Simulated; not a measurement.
```xyz
9
Lattice="3.156 0.000 0.000 -1.578 2.733 0.000 0.000 0.000 61.712" Properties=species:S:1:pos:R:3 subject="The 3-layer 2H-WS2 (2H stacking) between two gates" method="plane-wave DFT, PBE-D3(BJ), built-in PAW (and 2 further levels or steps)" program="unnamed code" settings_of_one_run="cutoff 420 eV, 30×30×1 k-mesh, Fermi-Dirac occupations, smearing width 0.05 eV, 3 layers, stack 3-layer 2H-WS2 (2H stacking), gates two, opposite, displacement field 0, distance from the layer to a gate 4 Å" cost="9 runs, 27 min in all on 4 threads of Arm Neoverse V1, shared host (the runs of this entry)" notes="The program’s warnings: xc potential rough in thin density. Spin-orbit coupling is left out, which matters for the bands of elements this heavy." gap_with_uncharged_gates="1.14 eV" electrostatic_distance_between_the_gates="8.06 Å" geometric_distance_between_the_gates="23.3 Å" gap_at_5p43_v_nm="0.666 eV"
S     0.000    1.822   23.200
W     0.000    0.000   24.777
S     0.000    1.822   26.352
S     0.000    0.000   29.282
W     0.000    1.822   30.856
S     0.000    0.000   32.430
S     0.000    1.822   35.361
W     0.000    0.000   36.936
S     0.000    1.822   38.512
```

[Logs are printed without paths, hosts, clocks, repeated set-up lines and the standing remarks that a program may print on its own settings, such as how far it seeks lower states.]

[Hosts, paths, dates, database ids (printed as entryN), source tags and the programs' standing remarks are cut or masked in the printed files.]

[Maps of the electrostatic potential energy from the program leave out the sawtooth potential of an applied field or a dipole correction, so their vacuum need not be flat; planar profiles and work functions include it.]
